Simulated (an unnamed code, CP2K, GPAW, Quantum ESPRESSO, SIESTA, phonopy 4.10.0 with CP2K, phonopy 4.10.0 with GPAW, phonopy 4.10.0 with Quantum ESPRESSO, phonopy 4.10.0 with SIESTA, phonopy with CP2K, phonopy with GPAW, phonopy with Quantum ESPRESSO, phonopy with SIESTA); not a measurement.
# ScB (Pm-3m): zone-centre modes from displaced atoms

Aim: the zone-centre modes of ScB (Pm-3m) from the forces on displaced atoms, in more than one program.

Program: Quantum ESPRESSO 7.5. Level of theory: DFT LDA, scalar-relativistic, plane waves, JTH PAW pseudopotentials (first level). Results are calculated unless marked as measured.

The structure was built from a prototype and need not be the compound's stable phase.

## (1) Starting point

Symmetry: Pm-3m, No. 221, cubic system. The conventional cell has a = 3.232 Å, b = 3.232 Å, c = 3.232 Å, α = 90.00°, β = 90.00°, γ = 90.00°. Sc has 8 B at 2.80 Å nearest. Nearest to B lie 8 Sc at 2.80 Å. Farther neighbours are not listed.

## (2) A probe with smearing

A cheap run with smearing and empty bands tells whether the crystal has a gap, which sets the smearing width and the k meshes later on.

This step: DFT LDA, scalar-relativistic, plane waves, PAW; PAW set soft_1 (unnamed code).

Input file input.yaml:

```yaml
crystal:
  lattice:
    - [3.23161, 0.0, 0.0]
    - [0.0, 3.23161, 0.0]
    - [0.0, 0.0, 3.23161]
  atoms:
    - { symbol: Sc, position: [0.5, 0.5, 0.5] }
    - { symbol: B, position: [0.0, 0.0, 0.0] }
kpoints:
  mp_grid: { grid: [6, 6, 6] }
hamiltonian:
  xc: lda
  pseudopotentials: { kind: paw, paw: { folder: soft_1 }, xc_functional: pbe }
scf:
  occupations: { method: gaussian, width: 0.1 }
output:
  forces: true
  stress: true
  eigenvalues: true
```

On the command line:

```console
$ dft run input.yaml --threads 4 --pin off --max-ram 9216MiB --backend cpu --events-out ev --progress --plain --runs-dir out
```

The runs that follow: relaxing the cell, Quantum ESPRESSO LDA; forces on displaced atoms, Quantum ESPRESSO LDA (own cell); force constants by phonopy, Quantum ESPRESSO LDA (own cell); relaxing the cell, GPAW LDA; forces on displaced atoms, GPAW LDA (own cell); from forces to phonons, GPAW LDA (own cell); the two compared: Quantum ESPRESSO LDA JTH PAW 40 (own cell) and GPAW LDA 650 (own cell); displaced cells, SIESTA LDA DZP; force constants by phonopy, SIESTA LDA DZP; side by side: Quantum ESPRESSO LDA JTH PAW 40 (own cell) and SIESTA LDA DZP; displaced cells, GPAW LDA dzp; displaced cells, CP2K GFN1-xTB; from forces to phonons, CP2K GFN1-xTB; the two compared: Quantum ESPRESSO LDA JTH PAW 40 (own cell) and CP2K GFN1-xTB; the ladder. Settings of the main run: X LDA, P JTH PAW, cutoff 40 Ry, smearing width 0.00735 Ry, 14×14×14 k-mesh, own relaxed cell on, 1×1×1 supercell, displacement 0.01 Å, n displaced cells 2.

Before running: what should come out for the highest and lowest optical mode, Quantum ESPRESSO LDA JTH PAW 40 (own cell); and highest and lowest optical mode, GPAW LDA 650 (own cell)?

2 atoms give 6 modes, of which three are translations at zero and 3 are optical. In the optical mode the centre of mass rests, so B takes the share M(Sc)/(M(B) + M(Sc)) = 81 % of the kinetic energy. With Quantum ESPRESSO LDA the optical modes of ScB at the zone centre lie at 361 cm⁻¹, so it is stable at Γ.

```
highest and lowest optical mode, Quantum ESPRESSO LDA JTH PAW 40 (own cell) : 361 and 361 cm⁻¹
highest and lowest optical mode, GPAW LDA 650 (own cell)                    : 361 and 361 cm⁻¹
highest and lowest optical mode, SIESTA LDA DZP                             : 350 and 350 cm⁻¹
highest and lowest optical mode, CP2K GFN1-xTB                              : 225 and 225 cm⁻¹
highest optical zone-centre mode (no LO-TO term) (first level)              : 361.2 cm⁻¹
```

In the first level's cell, SIESTA LDA DZP misses Quantum ESPRESSO LDA JTH PAW 40 by 3.1 %, and CP2K GFN1-xTB, the farthest, misses it by 38 % of its highest frequency (root mean square). Each in its own relaxed cell, GPAW LDA 650 misses Quantum ESPRESSO LDA JTH PAW 40 by 0.047 % of its highest frequency (root mean square). Of the further levels GPAW LDA 650 (own cell) and SIESTA LDA DZP stand closest, 3.0 % apart by the same measure. Where modes are paired by rank, a crossing of modes can hide larger changes than these shares show. No phonons were obtained from GPAW LDA dzp. No row of the table has an imaginary mode at the zone centre; other wavevectors were not solved. Fitted and semiempirical models are trusted only near the systems that they were fitted to. These are harmonic frequencies at zero temperature: anharmonic shifts and linewidths and thermal expansion are left out. In a metal the frequencies hang on the k mesh and the smearing, most of all near Kohn anomalies. The unnamed code's run uses PAW files made for PBE under another functional. The structure is a hypothetical one, built on a prototype. The electrons are smeared by 0.0999611 and 0.1 eV in the forces, which acts like an electron temperature; in a metal or semimetal, modes can move by several per cent with it and with the k mesh.

Measured cost of this study's runs, whether or not they are used above (ScB, 2 atoms), on shared hosts:

| program | run | level | k-mesh | cutoff | basis | supercell | hardware | wall time |
| --- | --- | --- | --- | --- | --- | --- | --- | --- |
| unnamed code | SCF | LDA | 6×6×6 | 420 eV | – | – | 4 threads of Intel Xeon at 2.50GHz (Skylake/Cascade Lake) | 1.6 s |

[Host names and launcher messages were left out of these logs when they were recorded.]

[Logs are printed without paths, hosts, clocks, repeated set-up lines and the standing remarks that a program may print on its own settings, such as how far it seeks lower states.]

[Hosts, paths, dates, database ids (printed as entryN), source tags and the programs' standing remarks are cut or masked in the printed files.]
